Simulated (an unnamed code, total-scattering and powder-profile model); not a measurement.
# TiClF: G(r) from the structure

Space group P4/nmm (no. 129, origin choice 1), a = 3.2066 Å, c = 8.4431 Å.

| site | atom | x | y | z |
| --- | --- | --- | --- | --- |
| 2c | Ti | 1/2 | 0 | 0.8238 |
| 2c | Cl | 1/2 | 0 | 0.3202 |
| 2a | F | 1/2 | 1/2 | 0 |

A made-up structure: cell and coordinates come from a PBEsol relaxation of a made-up starting structure.

Simulated PDF in the usual small-box form: Gaussian pair peaks weighted by bi bj/⟨b⟩² (atomic numbers for X-rays), the baseline −4πρ₀r, resolution damping and a Fourier cut at Qmax. Settings: X-ray weights (bi = Z), Uiso Ti 0.01, Cl 0.0085, F 0.0125 Å², Qmax 27 Å⁻¹, Qdamp 0.02 Å⁻¹, Qbroad 0.01 Å⁻¹, δ₂ 0 Å², r up to 12.0 Å.

Q: Where are the maxima of G(r), and which pairs make the first ones?

| maximum (Å) | G (Å⁻²) | heaviest pairs near it |
| --- | --- | --- |
| 2.56 | 2.4 | Ti–Cl 2.573 Å, 4 per Ti on average |
| 3.19 | 2.5 | Ti–Ti 3.207 Å, 4 per Ti on average; Cl–F 3.143 Å, 4 per Cl on average; Cl–Cl 3.207 Å, 4 per Cl on average |
| 3.81 | 2.1 | Ti–F 3.882 Å, 8 per Ti on average; Ti–Ti 3.741 Å, 4 per Ti on average; Cl–Cl 3.789 Å, 4 per Cl on average |

Weights bi bj/⟨b⟩² an atom pair: Ti–Ti 1.89, Ti–Cl 1.46, Ti–F 0.77, Cl–Cl 1.13, Cl–F 0.60, F–F 0.32.

Further pairs under 3.3 Å, not among the heaviest above: Ti–F 2.187 Å, 4 per Ti; F–F 2.267 Å, 4 per F.

Maxima of clear prominence from the shortest distance on, r in Å (G in Å⁻²): 2.56 (2.4), 3.19 (2.5), 3.81 (2.1), 4.50 (0.9), 5.24 (4.4), 5.93 (3.6), 7.49 (1.3), 8.30 (4.6), 8.78 (2.2), 9.87 (3.8), 10.97 (5.9), 11.73 (1.2).

r (Å), G (Å⁻²) and a bar:
```
     0.90      -0.78 ############
     1.05      -0.91 ############
     1.20      -1.04 ###########
     1.35      -1.17 ###########
     1.50      -1.30 ##########
     1.65      -1.43 ##########
     1.80      -1.47 ##########
     2.10       0.57 #################
     2.25       1.07 ###################
     2.40       1.14 ###################
     2.55       2.39 #######################
     2.70       0.56 #################
     2.85      -1.58 #########
     3.00      -0.40 ##############
     3.15       2.32 #######################
     3.30       1.10 ###################
     3.45      -1.67 #########
     3.60      -0.97 ############
     3.75       1.73 #####################
     3.90       1.36 ####################
     4.05      -1.02 ###########
     4.35      -0.51 #############
     4.50       0.95 ##################
     4.65      -0.91 ############
     4.80      -3.03 ####
     4.95      -2.16 #######
     5.10       1.54 ####################
     5.25       4.36 ##############################
     5.40       1.00 ##################
     5.55      -2.64 ######
     5.70      -1.74 #########
     5.85       2.63 ########################
     6.00       3.04 #########################
     6.15       1.07 ###################
     6.30       0.17 ###############
     6.60      -2.73 #####
     6.75      -1.73 #########
     6.90      -1.13 ###########
     7.05      -0.41 ##############
     7.20       0.47 #################
     7.35       0.66 #################
     7.50       1.29 ###################
     7.65       0.03 ###############
     7.80      -2.56 ######
     7.95      -3.73 ##
     8.10      -0.63 #############
     8.25       4.12 #############################
     8.40       3.05 #########################
     8.55       0.06 ###############
     8.85       1.86 #####################
     9.00       0.55 #################
     9.15      -2.35 #######
     9.30      -4.31 
     9.45      -2.26 #######
     9.60       0.05 ###############
     9.75       2.41 #######################
     9.90       3.75 ############################
    10.05       0.93 ##################
    10.20      -2.67 ######
    10.35      -3.27 ####
    10.50      -0.69 #############
    10.65       0.23 ################
    10.80       2.08 ######################
    11.10       3.15 ##########################
    11.25      -1.67 #########
    11.40      -1.96 ########
    11.55      -0.67 #############
    11.70       1.13 ###################
    11.85      -0.46 #############
    12.00      -4.27
```

Partial contributions at the maxima (each with its share of the baseline):

| r (Å) | Ti-Ti | Ti-Cl | Ti-F | Cl-Cl | Cl-F | F-F |
| --- | --- | --- | --- | --- | --- | --- |
| 2.55 | -0.5 | 3.7 | -0.2 | -0.3 | -0.3 | 0.0 |
| 3.20 | 1.6 | -0.9 | -0.5 | 1.1 | 0.9 | 0.2 |
| 3.80 | 1.0 | -1.1 | 1.9 | 0.8 | -0.4 | -0.1 |
| 4.50 | 0.7 | -1.1 | -0.7 | 0.5 | 1.4 | 0.1 |
| 5.25 | -1.0 | 6.7 | -0.4 | -0.6 | -0.5 | 0.1 |
| 5.95 | 2.2 | -0.9 | 0.9 | 1.5 | 0.1 | -0.2 |
| 7.50 | 1.4 | 0.5 | -0.9 | 0.8 | -0.2 | -0.2 |
| 8.30 | -1.2 | 5.6 | 0.4 | -0.7 | 0.5 | 0.0 |
| 8.80 | 0.9 | 0.1 | 0.3 | 0.6 | 0.3 | 0.1 |
| 9.85 | 1.6 | 0.4 | 0.1 | 1.0 | 0.3 | 0.3 |
| 10.95 | 0.7 | 4.8 | 0.5 | 0.3 | -0.6 | 0.1 |
| 11.75 | 0.6 | -0.6 | 0.1 | 0.5 | 0.5 | 0.1 |

Run time: 26 s on 4 threads of Arm Neoverse V1, shared host (unnamed code, cell relaxation, PBEsol, TiClF, 6 atoms, k-mesh 7×7×4, cutoff 420 eV).

[Logs are printed without paths, hosts, clocks, repeated set-up lines and the standing remarks that a program may print on its own settings, such as how far it seeks lower states.]

[A formula made up here can match a known compound.]
